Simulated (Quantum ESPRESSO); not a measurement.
# MoPbO3 with and without spin polarisation

Wanted: the size of the moments of MoPbO3 in the parallel state.

Program: Quantum ESPRESSO 7.5. Level of theory: LDA with U = 2 eV on Mo d (ortho-atomic projectors); plane waves with GBRV 1.5 LDA potentials, no spin-orbit coupling. Results are calculated unless marked as measured.

### Step 1. The starting structure

Symmetry: Pm-3m, No. 221, cubic system. The conventional cell has a = 4.108 Å, b = 4.108 Å, c = 4.108 Å, α = 90.00°, β = 90.00°, γ = 90.00°. Nearest to Mo lie 6 O at 2.05 Å. Nearest to Pb lie 12 O at 2.90 Å. Nearest to O lie 2 Mo at 2.05 Å. Farther neighbours and most contacts between anions are not listed.

Structure file:

```
CELL_PARAMETERS angstrom
4.10755 0.00000 0.00000
0.00000 4.10755 0.00000
0.00000 0.00000 4.10755
ATOMIC_POSITIONS crystal
Mo 0.50000 0.50000 0.50000
Pb 0.00000 0.00000 0.00000
O 0.50000 0.50000 0.00000
O 0.50000 0.00000 0.50000
O 0.00000 0.50000 0.50000
```

The cell comes from Materials Project 2023-11-01, a database of computed structures, and need not be the stable phase.

### Step 2. Start 1: ferro +

The signs are those of the starting moments on the seeded atoms, the atoms that are given a moment.

ASE passes magmoms on as starting_magnetization. pw.x reads values of 1 or more as Bohr magnetons; where all are smaller, it reads them as fractions of the valence charge.

File pw.py:

```python
from ase import Atoms
from ase.calculators.espresso import Espresso, EspressoProfile

atoms = Atoms(['Mo', 'Pb', 'O', 'O', 'O'],
    cell=[[4.107546, 0.0, 0.0],
         [0.0, 4.107546, 0.0],
         [0.0, 0.0, 4.107546]],
    scaled_positions=[[0.5, 0.5, 0.5],
         [0.0, 0.0, 0.0],
         [0.5, 0.5, 0.0],
         [0.5, 0.0, 0.5],
         [0.0, 0.5, 0.5]],
    pbc=True,
    magmoms=[2.0, 0.0, 0.0, 0.0, 0.0])
input_data = {
    'control': {'calculation': 'scf', 'prefix': 'pwscf', 'outdir': './tmp', 'disk_io': 'nowf'},
    'system': {'ecutwfc': 40.0, 'ecutrho': 280.0, 'nbnd': 33, 'occupations': 'smearing', 'smearing': 'fd', 'degauss': 0.00999582, 'nspin': 2},
    'electrons': {'conv_thr': 1e-08, 'electron_maxstep': 150, 'mixing_beta': 0.3},
}
atoms.calc = Espresso(
    profile=EspressoProfile(command='mpirun -n 2 pw.x -nk 2', pseudo_dir='pseudo'),
    pseudopotentials={'Pb': 'pb_lda_v1.uspp.F.UPF', 'O': 'o_lda_v1.2.uspp.F.UPF', 'Mo': 'mo_lda_v1.uspp.F.UPF'},
    input_data=input_data,
    kpts=(6, 6, 6),
    koffset=(0, 0, 0),
    additional_cards=['HUBBARD {ortho-atomic}', 'U Mo-4d 2.0000'])
energy = atoms.get_potential_energy(force_consistent=True)
print(f'free energy: {energy:.6f} eV')
print('site moments (muB):', atoms.get_magnetic_moments().round(3))
```

File espresso.pwi:

```
&CONTROL
   calculation      = 'scf'
   outdir           = './tmp'
   prefix           = 'pwscf'
   disk_io          = 'nowf'
   pseudo_dir       = 'pseudo'
/
&SYSTEM
   nbnd             = 33
   ecutwfc          = 40.0
   ecutrho          = 280.0
   occupations      = 'smearing'
   degauss          = 0.00999582
   smearing         = 'fd'
   nspin            = 2
   starting_magnetization(1) = 2.0
   starting_magnetization(2) = 0.0
   starting_magnetization(3) = 0.0
   ntyp             = 3
   nat              = 5
   ibrav            = 0
/
&ELECTRONS
   electron_maxstep = 150
   conv_thr         = 1e-08
   mixing_beta      = 0.3
/
&IONS
/
&CELL
/
&FCP
/
&RISM
/
ATOMIC_SPECIES
Mo  95.95 mo_lda_v1.uspp.F.UPF
Pb  207.2 pb_lda_v1.uspp.F.UPF
O  15.999 o_lda_v1.2.uspp.F.UPF

K_POINTS automatic
6 6 6  0 0 0

CELL_PARAMETERS angstrom
4.10754600000000 0.00000000000000 0.00000000000000
0.00000000000000 4.10754600000000 0.00000000000000
0.00000000000000 0.00000000000000 4.10754600000000

ATOMIC_POSITIONS angstrom
Mo  2.0537730000 2.0537730000 2.0537730000  
Pb  0.0000000000 0.0000000000 0.0000000000  
O  2.0537730000 2.0537730000 0.0000000000  
O  2.0537730000 0.0000000000 2.0537730000  
O  0.0000000000 2.0537730000 2.0537730000  

HUBBARD {ortho-atomic}
U Mo-4d 2.0000
```

Started as:

```console
OMP_NUM_THREADS=1 python3 pw.py > pw.log
```

The log of the run:

```text
AssertionError: ((2, 0), 20)
(pw.x finished, but the reader of ASE stopped at the Hubbard occupations in its output; the numbers below come from pw.x itself.)

--- espresso.pwo ---
Program PWSCF v.7.5 starts

Warning: card &CELL ignored
Warning: card &FCP ignored
Warning: card &RISM ignored

     Message from routine setup:
     using ibrav=0 with symmetry is DISCOURAGED, use correct ibrav instead

     K-points division:     npool     =       2
     Subspace diagonalization in iterative solution of the eigenvalue problem:

     G-vector sticks info
     --------------------
     sticks:   dense  smooth     PW     G-vecs:    dense   smooth      PW
     Sum        1353     769    241                37121    15967    2777

     Using Slab Decomposition

     bravais-lattice index     =            0
     lattice parameter (alat)  =       7.7621  a.u.
     unit-cell volume          =     467.6747 (a.u.)^3
     number of atoms/cell      =            5
     number of atomic types    =            3
     number of electrons       =        46.00
     number of Kohn-Sham states=           33
     kinetic-energy cutoff     =      40.0000  Ry
     charge density cutoff     =     280.0000  Ry
     scf convergence threshold =      1.0E-08
     mixing beta               =       0.3000
     number of iterations used =            8  plain     mixing
     Exchange-correlation= SLA  PZ   NOGX NOGC
                           (   1   1   0   0   0   0   0)
     Hubbard projectors: ortho-atomic
     Hubbard parameters of DFT+U (Dudarev formulation) in eV:
     U(Mo-4d) =  2.0000

     Internal variables: lda_plus_u =T, lda_plus_u_kind = 0

     Internal variables: orbital_resolved =F, hub_pot_fix =F, apply_U = F

     celldm(1)=   7.762137  celldm(2)=   0.000000  celldm(3)=   0.000000
     celldm(4)=   0.000000  celldm(5)=   0.000000  celldm(6)=   0.000000

     crystal axes: (cart. coord. in units of alat)
               a(1) = (   1.000000   0.000000   0.000000 )
               a(2) = (   0.000000   1.000000   0.000000 )
               a(3) = (   0.000000   0.000000   1.000000 )

     reciprocal axes: (cart. coord. in units 2 pi/alat)
               b(1) = (  1.000000  0.000000  0.000000 )
               b(2) = (  0.000000  1.000000  0.000000 )
               b(3) = (  0.000000  0.000000  1.000000 )

     PseudoPot. # 1 for Mo read from file:
     mo_lda_v1.uspp.F.UPF
     Pseudo is Ultrasoft + core correction, Zval = 14.0
     Generated by new atomic code, or converted to UPF format
     Using radial grid of  889 points,  6 beta functions with:
                l(1) =   0
                l(2) =   0
                l(3) =   1
                l(4) =   1
                l(5) =   2
                l(6) =   2
     Q(r) pseudized with  6 coefficients,  rinner =    1.000   1.000   1.000
                                                       1.000   1.000

     PseudoPot. # 2 for Pb read from file:
     pb_lda_v1.uspp.F.UPF
     Pseudo is Ultrasoft + core correction, Zval = 14.0
     Generated by new atomic code, or converted to UPF format
     Using radial grid of  899 points,  6 beta functions with:
                l(1) =   0
                l(2) =   0
                l(3) =   1
                l(4) =   1
                l(5) =   2
                l(6) =   2
     Q(r) pseudized with  6 coefficients,  rinner =    1.000   1.000   1.000
                                                       1.000   1.000

     PseudoPot. # 3 for O  read from file:
     o_lda_v1.2.uspp.F.UPF
     Pseudo is Ultrasoft + core correction, Zval =  6.0
     Generated by new atomic code, or converted to UPF format
     Using radial grid of  737 points,  5 beta functions with:
                l(1) =   0
                l(2) =   0
                l(3) =   1
                l(4) =   1
                l(5) =   2
     Q(r) pseudized with  8 coefficients,  rinner =    0.900   0.900   0.900
                                                       0.900   0.900

     atomic species   valence    mass     pseudopotential
     Mo               14.00    95.95000     Mo( 1.00)
     Pb               14.00   207.20000     Pb( 1.00)
     O                 6.00    15.99900     O ( 1.00)

     Starting magnetic structure
     atomic species   magnetization
     Mo              0.143
     Pb              0.000
     O               0.000

     48 Sym. Ops., with inversion, found

   Cartesian axes

     site n.     atom                  positions (alat units)
         1        Mo     tau(   1) = (   0.5000000   0.5000000   0.5000000  )
         2        Pb     tau(   2) = (   0.0000000   0.0000000   0.0000000  )
         3        O      tau(   3) = (   0.5000000   0.5000000   0.0000000  )
         4        O      tau(   4) = (   0.5000000   0.0000000   0.5000000  )
         5        O      tau(   5) = (   0.0000000   0.5000000   0.5000000  )

     number of k points=    20  Fermi-Dirac smearing, width (Ry)=  0.0100
                       cart. coord. in units 2pi/alat
        k(    1) = (   0.0000000   0.0000000   0.0000000), wk =   0.0046296
        k(    2) = (   0.0000000   0.0000000   0.1666667), wk =   0.0277778
        k(    3) = (   0.0000000   0.0000000   0.3333333), wk =   0.0277778
        k(    4) = (   0.0000000   0.0000000  -0.5000000), wk =   0.0138889
        k(    5) = (   0.0000000   0.1666667   0.1666667), wk =   0.0555556
        [... 15 further k-points ...]

     Dense  grid:    37121 G-vectors     FFT dimensions: (  45,  45,  45)

     Smooth grid:    15967 G-vectors     FFT dimensions: (  32,  32,  32)

     Check: negative core charge=   -0.000003
     Generating pointlists ...
     new r_m :   0.2063 (alat units)  1.6009 (a.u.) for type    1
     new r_m :   0.2917 (alat units)  2.2641 (a.u.) for type    2
     new r_m :   0.2063 (alat units)  1.6009 (a.u.) for type    3

     Initial potential from superposition of free atoms

     starting charge      45.9974, renormalised to      46.0000

     negative rho (up, down):  8.270E-03 8.279E-03

     STARTING HUBBARD OCCUPATIONS:

     =================== HUBBARD OCCUPATIONS ===================
     ------------------------ ATOM    1 ------------------------
     Tr[ns(  1)] (up, down, total) =   4.00000  0.00000  4.00000
     Atomic magnetic moment for atom   1 =   4.00000
     [... lines left out ...]
     Number of occupied Hubbard levels =    4.0000

     Atomic wfc used for Hubbard projectors are orthogonalized

     Starting wfcs are   34 randomized atomic wfcs

     Self-consistent Calculation

     iteration #  1     ecut=    40.00 Ry     beta= 0.30
     Davidson diagonalization with overlap
     ethr =  1.00E-02,  avg # of iterations =  4.7

     =================== HUBBARD OCCUPATIONS ===================
     ------------------------ ATOM    1 ------------------------
     Tr[ns(  1)] (up, down, total) =   2.73557  0.74424  3.47980
     Atomic magnetic moment for atom   1 =   1.99133
     [... lines left out ...]
     Number of occupied Hubbard levels =    3.4798

     negative rho (up, down):  7.828E-03 7.892E-03

     total energy              =    -400.04158650 Ry
     estimated scf accuracy    <       1.54251640 Ry

     total magnetization       =     2.00 Bohr mag/cell
     absolute magnetization    =     2.10 Bohr mag/cell

     iteration #  2     ecut=    40.00 Ry     beta= 0.30
     Davidson diagonalization with overlap
     ethr =  3.35E-03,  avg # of iterations =  2.0

     negative rho (up, down):  7.726E-03 8.063E-03

     total energy              =    -400.33057060 Ry
     estimated scf accuracy    <       0.11100266 Ry

     total magnetization       =     1.77 Bohr mag/cell
     absolute magnetization    =     1.82 Bohr mag/cell

     iteration #  3     ecut=    40.00 Ry     beta= 0.30
     Davidson diagonalization with overlap
     ethr =  2.41E-04,  avg # of iterations =  3.6

     negative rho (up, down):  7.617E-03 8.454E-03

     total energy              =    -400.33866245 Ry
     estimated scf accuracy    <       0.02454217 Ry

     total magnetization       =     1.82 Bohr mag/cell
     absolute magnetization    =     1.86 Bohr mag/cell

     [... further iterations left out ...]

     iteration # 10     ecut=    40.00 Ry     beta= 0.30
     Davidson diagonalization with overlap
     ethr =  1.31E-08,  avg # of iterations =  2.0

     negative rho (up, down):  7.667E-03 8.896E-03

     total energy              =    -400.34074359 Ry
     estimated scf accuracy    <       0.00000113 Ry

     total magnetization       =     1.72 Bohr mag/cell
     absolute magnetization    =     1.74 Bohr mag/cell

     iteration # 11     ecut=    40.00 Ry     beta= 0.30
     Davidson diagonalization with overlap
     ethr =  2.46E-09,  avg # of iterations =  3.1

     negative rho (up, down):  7.664E-03 8.887E-03

     total energy              =    -400.34074571 Ry
     estimated scf accuracy    <       0.00000045 Ry

     total magnetization       =     1.71 Bohr mag/cell
     absolute magnetization    =     1.74 Bohr mag/cell

     iteration # 12     ecut=    40.00 Ry     beta= 0.30
     Davidson diagonalization with overlap
     ethr =  9.71E-10,  avg # of iterations =  2.0

     negative rho (up, down):  7.665E-03 8.888E-03

     total energy              =    -400.34074633 Ry
     estimated scf accuracy    <       0.00000002 Ry

     total magnetization       =     1.71 Bohr mag/cell
     absolute magnetization    =     1.73 Bohr mag/cell

     iteration # 13     ecut=    40.00 Ry     beta= 0.30
     Davidson diagonalization with overlap
     ethr =  4.73E-11,  avg # of iterations =  3.4

     negative rho (up, down):  7.665E-03 8.888E-03

     Magnetic moment per site  (integrated on atomic sphere of radius R)
     atom   1 (R=0.206)  charge=  9.3348  magn=  0.9451
     atom   2 (R=0.292)  charge= 11.4062  magn=  0.0179
     atom   3 (R=0.206)  charge=  5.5452  magn=  0.0341
     atom   4 (R=0.206)  charge=  5.5452  magn=  0.0341
     atom   5 (R=0.206)  charge=  5.5452  magn=  0.0341

     End of self-consistent calculation

     =================== HUBBARD OCCUPATIONS ===================
     ------------------------ ATOM    1 ------------------------
     Tr[ns(  1)] (up, down, total) =   2.87977  1.35296  4.23273
     Atomic magnetic moment for atom   1 =   1.52681
     [... lines left out ...]
     Number of occupied Hubbard levels =    4.2327

     [... lines left out ...]
     the Fermi energy is    12.2774 ev

!    total energy              =    -400.34074635 Ry
     estimated scf accuracy    <          4.4E-09 Ry
     smearing contrib. (-TS)   =      -0.01072461 Ry
     internal energy E=F+TS    =    -400.33002174 Ry

     The total energy is F=E-TS. E is the sum of the following terms:
     one-electron contribution =     -86.03038101 Ry
     hartree contribution      =      72.64180826 Ry
     xc contribution           =    -103.56231683 Ry
     ewald contribution        =    -283.52669231 Ry
     Hubbard energy            =       0.14756016 Ry

     total magnetization       =     1.71 Bohr mag/cell
     absolute magnetization    =     1.73 Bohr mag/cell

     convergence has been achieved in  13 iterations

=------------------------------------------------------------------------------=
   JOB DONE.
=------------------------------------------------------------------------------=
```

Wall time 19 s (2 MPI ranks of Intel Xeon 6975P-C (Granite Rapids), shared host); peak memory 0.44 GiB; 38 s of CPU time.

Spin moment in the atom's sphere by atom:

```
atom  spin moment in the atom's sphere (μB)
 Mo1                                  0.945
 Pb2                                  0.018
  O3                                  0.034
  O4                                  0.034
  O5                                  0.034
```

Numbers from this step:

```yaml
smearing_term_ts: 0.1459 eV
magnetization: 1.707 μB
absolute_magnetization: 1.731 μB
final_state: ferromagnetic
```

(Continued in part 2 of 2.)

[Logs and program files are shortened in this print: banners, set-up blocks, solver, clock and traceback lines can be left out without a mark of their own.]

[Logs are printed without paths, hosts, clocks, repeated set-up lines and the standing remarks that a program may print on its own settings, such as how far it seeks lower states.]

[Hosts, paths, dates, database ids (printed as entryN), source tags and the programs' standing remarks are cut or masked in the printed files.]

[Where a cell is said to come from a database of computed structures, the database is the Materials Project.]
